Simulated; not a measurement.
# Simulated STM of Nb(100)-(3x1) missing row, part 3 of 4

Aim: Tersoff-Hamann images and vacuum spectra of Nb(100)-(3x1) missing row.

Plane-wave DFT, PBEsol, built-in PAW (the session's first sound run).

So far, work function, upper face (eV): step 2 (relaxation) 3.70; step 3 (band densities for the images) 3.71.

### Step 4. Another functional: hamiltonian.xc = "lda"

This step: plane-wave DFT, LDA, built-in PAW; Tersoff-Hamann images, but for the change named below.

The geometry is kept and the functional is LDA; other changes against the main runs: but for the change named below files.

Contents of input.yaml:

```yaml
crystal:
  lattice:
    - [9.9, 0.0, 0.0]
    - [0.0, 3.3, 0.0]
    - [0.0, 0.0, 23.6]
  atoms:
    - { symbol: Nb, position: [1.7e-09, 0.0, 0.3601694915] }
    - { symbol: Nb, position: [0.3333333317, 0.0, 0.3601694915] }
    - { symbol: Nb, position: [0.6666666667, 0.0, 0.3601694915] }
    - { symbol: Nb, position: [0.1666666667, 0.5, 0.4300847458] }
    - { symbol: Nb, position: [0.5000000017, 0.5, 0.4300847458] }
    - { symbol: Nb, position: [0.8333333317, 0.5, 0.4300847458] }
    - { symbol: Nb, position: [-0.0002063006, 0.0, 0.4957019997] }
    - { symbol: Nb, position: [0.333539634, 0.0, 0.4957019997] }
    - { symbol: Nb, position: [0.6666666667, 0.0, 0.499563671] }
    - { symbol: Nb, position: [0.1666666667, 0.5, 0.5642381964] }
    - { symbol: Nb, position: [0.4982540406, 0.5, 0.5694330787] }
    - { symbol: Nb, position: [0.8350792928, 0.5, 0.5694330787] }
    - { symbol: Nb, position: [0.0011722944, 0.0, 0.6242507302] }
    - { symbol: Nb, position: [0.3321610389, 0.0, 0.6242507302] }
kpoints:
  mp_grid: { grid: [6, 18, 1] }
hamiltonian:
  xc: lda
scf:
  occupations: { method: fermi_dirac, width: 0.05 }
  convergence: { dr2_threshold: 1.0e-09 }
  n_extra_bands: 28
efield:
  axis: 3
  dipole_correction: true
  ramp_position: 0.97
  ramp_width: 0.06
output:
  band_densities: [{ e_range: [-0.5, 0] }, { e_range: [0, 0.5] }]
  write_potential: true
  write_density: true
  volumetric_format: npy
```

Command:

```
> dft run input.yaml --threads 4 --pin off --max-ram 6144MiB --backend cpu --events-out ev --progress --plain --runs-dir out
```

Numbers of over 12 decimals in the logs are rounded to 6 here.

What it wrote:

```text
[...]
Crystal: 14 atoms, lattice volume = 771.012 Å³
Basis set: ecut = 420 eV, 15153 PW (Γ)
Bands: 119, of which v1, the nominal top of the filled ones, is band 91 counted from 1 (90 counted from 0)
Symmetry: 4 space group operations
[...]
k-points: 40 of 108
[...]
SCF iter   1: F=—  HF=-62184.346480 eV  |F-HF|=—  |Δ(HF+E_count)|=         —  Δρ=8.75e-3  dr2=7.84e0  ethr=1.77e-3  p=-0.003 e·Å  D=-7.16e-4 V/Å  ΔV_dip=0.02 eV  dr2_dipole=1.77e0  V_vac-E_F(+/−)=4.27/4.25 eV  ⟨swp⟩=9.6  Hψ=22353  notcnv=0  defer=181
[...]
SCF iter  11: F=-62184.088538 eV  HF=-62184.088538 eV  |F-HF|=4.37e-11  |Δ(HF+E_count)|=   1.19e-9  Δρ=1.64e-7  dr2=6.23e-10  ethr=1.00e-12  p=0.012 e·Å  D=2.87e-3 V/Å  ΔV_dip=-0.07 eV  dr2_dipole=9.19e-12  V_vac-E_F(+/−)=3.91/3.97 eV  ⟨swp⟩=17.4  Hψ=17614  notcnv=0
SCF 1 converged in 11 iterations: F = -62184.088538 eV  dr2 = 6.23e-10
[...]
SCF converged after 11 iterations
Free energy (F): -62184.088538 eV
[...]
Internal energy: -62183.938131 eV  (E = F + TS)
E sigma→0 (E₀):  -62184.013334 eV
Entropy (-TS):   -0.150406 eV (-10.743 meV/atom)
Fermi energy:    3.257326 eV
Dipole field:    D = 0.002869 V/Å  (p = 0.012224 e·Å, saw-weighted, corrected)
Work function:   Φ+ = 3.9059 eV   Φ− = 3.9736 eV
[...]
--- Band table (eV; the first three rows and the last of 40) ---
  k-point 0: bands = [... 87 lower, 3.0829, 3.2565, 3.3360, 3.3561, 3.4125, 3.4423, 3.6820, 3.7233, ... 24 higher]
  k-point 1: bands = [... 87 lower, 3.1349, 3.2261, 3.2907, 3.3393, 3.3988, 3.4147, 3.4544, 3.6880, ... 24 higher]
  k-point 2: bands = [... 87 lower, 3.0323, 3.0895, 3.2159, 3.2682, 3.3060, 3.3665, 3.4195, 3.6197, ... 24 higher]
  k-point 39: bands = [... 87 lower, 3.1380, 3.2818, 3.2878, 3.4516, 3.4602, 3.5081, 3.7475, 3.7726, ... 24 higher]
--- Band densities, each state counted as filled ---
  window                                       electrons  max residual (eV)  cut levels
  e_range: [-0.5, 0]                            9.240741             5.1e-6           0
  e_range: [0, 0.5]                            10.296296             1.3e-4           0
```

Wall time 63 s (4 threads of Intel Xeon 6975P-C (Granite Rapids), shared host); peak memory 4.6 GiB.

Numbers from this step:

- energy at zero smearing: -62184.0133 eV
- work function, upper face: 3.906 eV
- work function, lower face: 3.974 eV
- dipole along the normal: 0.01222 e·Å
- decay constant at -0.5 V: 1.054 Å⁻¹
- decay constant at +0.5 V: 0.9851 Å⁻¹
- step between the vacuum levels: -0.06770 eV

Tip height over the top atom over a1 and a2. Constant current at the density 1.544e-04 e/Å^3, sample bias -0.5 V.

Ten even steps from '0' (2.65 Å) to '9' (3.70 Å):
```
999999999987642000246789
999999999987642000246789
999999999987642000246789
999999999987642000246789
999999999987642000246789
999999999987642101246789
999999999987642101246789
999999999987642101246789
999999999998642101246899
999999999998643101346899
999999999998643101346899
999999999998643101346899
999999999998643101346899
999999999998643101346899
999999999998642101246899
999999999987642101246789
999999999987642101246789
999999999987642101246789
999999999987642000246789
999999999987642000246789
999999999987642000246789
999999999987642000246789
999999999987642000246789
999999999987642000246789
```
Columns: a1 from 0 to 0.958; rows upwards: a2 from 0 to 0.958.

Tip height over the top atom over a1 and a2. Constant current at the density 2.321e-04 e/Å^3, sample bias +0.5 V.

Ten even steps from '0' (2.39 Å) to '9' (3.72 Å):
```
999999999988653101356889
999999999988653101356889
999999999988653101356889
999999999988653101356889
999999999998653101356899
999999999998653101356899
999999999998653101356899
999999999998653101356899
999999999998653101356899
999999999998653101356899
999999999998653101356899
999999999998653101356899
999999999998653101356899
999999999998653101356899
999999999998653101356899
999999999998653101356899
999999999998653101356899
999999999998653101356899
999999999998653101356899
999999999988653101356889
999999999988653101356889
999999999988653101356889
999999999988653101356889
999999999988653101356889
```
Columns: a1 from 0 to 0.958; rows upwards: a2 from 0 to 0.958.

The work function comes to 3.91 eV, +0.20 eV from the first level.

### Step 5. Another functional: hamiltonian.xc = "rpbe"

This step: plane-wave DFT, RPBE, built-in PAW; Tersoff-Hamann images, but for the change named below.

The geometry is kept and the functional is RPBE; other changes against the main runs: but for the change named below files.

input.yaml: that of step 4 with these lines changed.

```diff
@@ -23,3 +23,3 @@
 hamiltonian:
-  xc: lda
+  xc: rpbe
 scf:
```

What it wrote:

```text
[...]
Crystal: 14 atoms, lattice volume = 771.012 Å³
Basis set: ecut = 420 eV, 15153 PW (Γ)
Bands: 119, of which v1, the nominal top of the filled ones, is band 91 counted from 1 (90 counted from 0)
Symmetry: 4 space group operations
[...]
k-points: 40 of 108
[...]
SCF iter   1: F=—  HF=-63819.107637 eV  |F-HF|=—  |Δ(HF+E_count)|=         —  Δρ=8.04e-3  dr2=8.08e0  ethr=1.77e-3  p=-0.003 e·Å  D=-7.16e-4 V/Å  ΔV_dip=0.02 eV  dr2_dipole=1.80e0  V_vac-E_F(+/−)=3.91/3.90 eV  ⟨swp⟩=9.6  Hψ=22375  notcnv=0  defer=187
[...]
SCF iter  12: F=-63818.852641 eV  HF=-63818.852641 eV  |F-HF|=1.09e-10  |Δ(HF+E_count)|=   2.95e-9  Δρ=1.18e-7  dr2=3.30e-10  ethr=1.00e-12  p=0.015 e·Å  D=3.54e-3 V/Å  ΔV_dip=-0.08 eV  dr2_dipole=5.80e-11  V_vac-E_F(+/−)=3.47/3.56 eV  ⟨swp⟩=17.2  Hψ=17350  notcnv=0
SCF 1 converged in 12 iterations: F = -63818.852641 eV  dr2 = 3.30e-10
[...]
SCF converged after 12 iterations
Free energy (F): -63818.852641 eV
[...]
Internal energy: -63818.707618 eV  (E = F + TS)
E sigma→0 (E₀):  -63818.780129 eV
Entropy (-TS):   -0.145023 eV (-10.359 meV/atom)
Fermi energy:    3.658834 eV
Dipole field:    D = 0.003531 V/Å  (p = 0.015043 e·Å, saw-weighted, corrected)
Work function:   Φ+ = 3.4723 eV   Φ− = 3.5556 eV
[...]
--- Band table (eV; the first three rows and the last of 40) ---
  k-point 0: bands = [... 87 lower, 3.4867, 3.6650, 3.7544, 3.7723, 3.8256, 3.8571, 4.0885, 4.1235, ... 24 higher]
  k-point 1: bands = [... 87 lower, 3.5451, 3.6349, 3.7049, 3.7530, 3.8151, 3.8249, 3.8671, 4.0904, ... 24 higher]
  k-point 2: bands = [... 87 lower, 3.4456, 3.4992, 3.6254, 3.6748, 3.7188, 3.7755, 3.8277, 4.0282, ... 24 higher]
  k-point 39: bands = [... 87 lower, 3.5372, 3.6793, 3.6805, 3.8393, 3.8478, 3.8986, 4.1469, 4.1715, ... 24 higher]
--- Band densities, each state counted as filled ---
  window                                       electrons  max residual (eV)  cut levels
  e_range: [-0.5, 0]                            9.240741             4.6e-6           0
  e_range: [0, 0.5]                            10.111111             4.7e-5           0
```

It took 68 s on 4 threads; peak memory 4.6 GiB.

Numbers from this step:

```yaml
energy_at_zero_smearing: -63818.7801 eV
work_function_upper_face: 3.472 eV
work_function_lower_face: 3.556 eV
dipole_along_the_normal: 0.01504 e·Å
decay_constant_at_minus_0p5_v: 0.9694 Å⁻¹
decay_constant_at_plus_0p5_v: 0.8918 Å⁻¹
step_between_the_vacuum_levels: -0.08332 eV
```

Tip height over the top atom over a1 and a2. Constant current at the density 1.775e-04 e/Å^3, sample bias -0.5 V.

Values in Å, 12 rows by 16 columns, each cell a mean:
```
3.67 3.67 3.65 3.65 3.67 3.67 3.62 3.51 3.25 2.98 2.68 2.68 2.98 3.25 3.51 3.62
3.68 3.67 3.65 3.65 3.67 3.68 3.63 3.51 3.26 2.99 2.70 2.70 2.99 3.26 3.51 3.63
3.69 3.68 3.66 3.66 3.68 3.69 3.64 3.52 3.28 3.01 2.71 2.71 3.01 3.28 3.52 3.64
3.70 3.69 3.67 3.67 3.69 3.70 3.65 3.54 3.29 3.03 2.73 2.73 3.03 3.29 3.54 3.65
3.71 3.70 3.67 3.67 3.70 3.71 3.66 3.54 3.30 3.04 2.74 2.74 3.04 3.30 3.54 3.66
3.71 3.70 3.68 3.68 3.70 3.71 3.66 3.55 3.30 3.04 2.75 2.75 3.04 3.30 3.55 3.66
3.71 3.70 3.67 3.67 3.70 3.71 3.66 3.55 3.30 3.04 2.75 2.75 3.04 3.30 3.55 3.66
3.71 3.70 3.67 3.67 3.70 3.71 3.65 3.54 3.30 3.03 2.74 2.74 3.03 3.30 3.54 3.65
3.70 3.69 3.66 3.66 3.69 3.70 3.64 3.53 3.28 3.02 2.72 2.72 3.02 3.28 3.53 3.64
3.69 3.68 3.65 3.65 3.68 3.69 3.63 3.52 3.27 3.00 2.70 2.70 3.00 3.27 3.52 3.63
3.68 3.67 3.65 3.65 3.67 3.68 3.62 3.51 3.26 2.99 2.69 2.69 2.99 3.26 3.51 3.62
3.67 3.67 3.64 3.64 3.67 3.67 3.62 3.50 3.25 2.98 2.68 2.68 2.98 3.25 3.50 3.62
```
Columns: a1 from 0 to 0.958; rows upwards: a2 from 0 to 0.958.

Tip height over the top atom over a1 and a2. Constant current at the density 2.751e-04 e/Å^3, sample bias +0.5 V.

Values in Å, 12 rows by 16 columns, each cell a mean:
```
3.71 3.71 3.69 3.69 3.71 3.71 3.64 3.52 3.24 2.89 2.41 2.41 2.89 3.24 3.52 3.64
3.71 3.71 3.69 3.69 3.71 3.71 3.65 3.52 3.24 2.90 2.42 2.42 2.90 3.24 3.52 3.65
3.72 3.72 3.69 3.69 3.72 3.72 3.65 3.53 3.25 2.91 2.44 2.44 2.91 3.25 3.53 3.65
3.72 3.72 3.69 3.69 3.72 3.72 3.66 3.53 3.25 2.91 2.45 2.45 2.91 3.25 3.53 3.66
3.73 3.72 3.69 3.69 3.72 3.73 3.67 3.54 3.26 2.92 2.47 2.47 2.92 3.26 3.54 3.67
3.73 3.72 3.69 3.69 3.72 3.73 3.67 3.54 3.26 2.92 2.47 2.47 2.92 3.26 3.54 3.67
3.73 3.72 3.69 3.69 3.72 3.73 3.67 3.54 3.26 2.92 2.47 2.47 2.92 3.26 3.54 3.67
3.73 3.72 3.69 3.69 3.72 3.73 3.66 3.54 3.26 2.92 2.46 2.46 2.92 3.26 3.54 3.66
3.72 3.72 3.69 3.69 3.72 3.72 3.66 3.53 3.25 2.91 2.45 2.45 2.91 3.25 3.53 3.66
3.71 3.71 3.69 3.69 3.71 3.71 3.65 3.52 3.24 2.90 2.43 2.43 2.90 3.24 3.52 3.65
3.71 3.71 3.69 3.69 3.71 3.71 3.64 3.52 3.24 2.89 2.42 2.42 2.89 3.24 3.52 3.64
3.70 3.71 3.69 3.69 3.71 3.70 3.64 3.52 3.23 2.89 2.41 2.41 2.89 3.23 3.52 3.64
```
Columns: a1 from 0 to 0.958; rows upwards: a2 from 0 to 0.958.

The work function comes to 3.47 eV, -0.23 eV from the first level.

### Step 6. A changed input

This step: plane-wave DFT, PBEsol, built-in PAW; Tersoff-Hamann images.

A run with a changed input: it repeats the earlier run that gave the images with kpoints.mp_grid.grid from [6, 18, 1] to [2, 5, 1]; its output block differs too.

input.yaml: that of step 5 with these lines changed.

```diff
@@ -21,5 +21,5 @@
 kpoints:
-  mp_grid: { grid: [6, 18, 1] }
+  mp_grid: { grid: [2, 5, 1] }
 hamiltonian:
-  xc: rpbe
+  xc: pbesol
 scf:
```

What it wrote:

```text
[...]
Crystal: 14 atoms, lattice volume = 771.012 Å³
Basis set: ecut = 420 eV, 15153 PW (Γ)
Bands: 119, of which v1, the nominal top of the filled ones, is band 91 counted from 1 (90 counted from 0)
Symmetry: 4 space group operations
[...]
k-points: 6 of 10
[...]
SCF iter   1: F=—  HF=-62925.073028 eV  |F-HF|=—  |Δ(HF+E_count)|=         —  Δρ=8.12e-3  dr2=7.16e0  ethr=1.77e-3  p=-0.003 e·Å  D=-7.16e-4 V/Å  ΔV_dip=0.02 eV  dr2_dipole=1.48e0  V_vac-E_F(+/−)=4.11/4.09 eV  ⟨swp⟩=9.8  Hψ=3375  notcnv=0  defer=27
[...]
SCF iter  12: F=-62924.822931 eV  HF=-62924.822931 eV  |F-HF|=9.46e-11  |Δ(HF+E_count)|=   1.76e-9  Δρ=1.25e-7  dr2=3.50e-10  ethr=1.00e-12  p=0.011 e·Å  D=2.49e-3 V/Å  ΔV_dip=-0.06 eV  dr2_dipole=2.88e-13  V_vac-E_F(+/−)=3.70/3.76 eV  ⟨swp⟩=16.5  Hψ=2359  notcnv=0
SCF 1 converged in 12 iterations: F = -62924.822931 eV  dr2 = 3.50e-10
[...]
SCF converged after 12 iterations
Free energy (F): -62924.822931 eV
[...]
Internal energy: -62924.656560 eV  (E = F + TS)
E sigma→0 (E₀):  -62924.739745 eV
Entropy (-TS):   -0.166371 eV (-11.884 meV/atom)
Fermi energy:    3.435221 eV
Dipole field:    D = 0.002490 V/Å  (p = 0.010610 e·Å, saw-weighted, corrected)
Work function:   Φ+ = 3.7020 eV   Φ− = 3.7607 eV
[...]
--- Band table (eV; the first three rows and the last of 6) ---
  k-point 0: bands = [... 87 lower, 3.2726, 3.4502, 3.5258, 3.5509, 3.6208, 3.6489, 3.8771, 3.9071, ... 24 higher]
  k-point 1: bands = [... 87 lower, 2.8917, 3.0290, 3.1296, 3.4188, 3.4231, 3.4486, 3.6209, 3.7313, ... 24 higher]
  k-point 2: bands = [... 87 lower, 2.8547, 3.0506, 3.0933, 3.2498, 3.4092, 3.7838, 3.9308, 4.0560, ... 24 higher]
  k-point 5: bands = [... 87 lower, 3.2233, 3.2368, 3.3282, 3.3801, 3.4340, 3.6968, 3.8079, 3.8158, ... 24 higher]
--- Band densities, each state counted as filled ---
  window                                       electrons  max residual (eV)  cut levels
  e_range: [-0.5, 0]                            9.200000             3.2e-6           0
  e_range: [0, 0.5]                             8.800000             2.7e-5           0
```

Run time: 9.8 s. Hardware: 4 threads; peak memory 2.1 GiB; 38 s of CPU time.

| quantity | this run | earlier run | difference |
| --- | --- | --- | --- |
| work function, upper face (eV) | 3.702 | 3.706 | -0.0042 |
| work function, lower face (eV) | 3.761 | 3.792 | -0.031 |
| dipole along the normal (e·Å) | 0.01061 | 0.01543 | -0.0048 |
| decay constant at -0.5 V (Å⁻¹) | 1.062 | 1.029 | 0.033 |
| corrugation at -0.5 V, setpoint from 3.5 Å (Å) | 1.198 | 1.052 | 0.15 |
| decay constant at +0.5 V (Å⁻¹) | 0.9627 | 0.9567 | 0.0060 |
| corrugation at +0.5 V, setpoint from 3.5 Å (Å) | 1.351 | 1.352 | -0.0010 |

What moves beyond 0.01 in its unit (for the dipole 0.5 % and 5e-5 e·Å, for corrugations under 0.1 Å a tenth of their size): dipole along the normal (-0.00482 e·Å), corrugation at -0.5 V, setpoint from 3.5 Å (+0.147 Å), decay constant at -0.5 V (+0.0331 Å⁻¹) and work function, lower face (-0.0309 eV).

The change shows in the results, which are not taken further.

[end of part 3 of 4]

[Logs are printed without paths, hosts, clocks, repeated set-up lines and the standing remarks that a program may print on its own settings, such as how far it seeks lower states.]

[Hosts, paths, dates, database ids (printed as entryN), source tags and the programs' standing remarks are cut or masked in the printed files.]
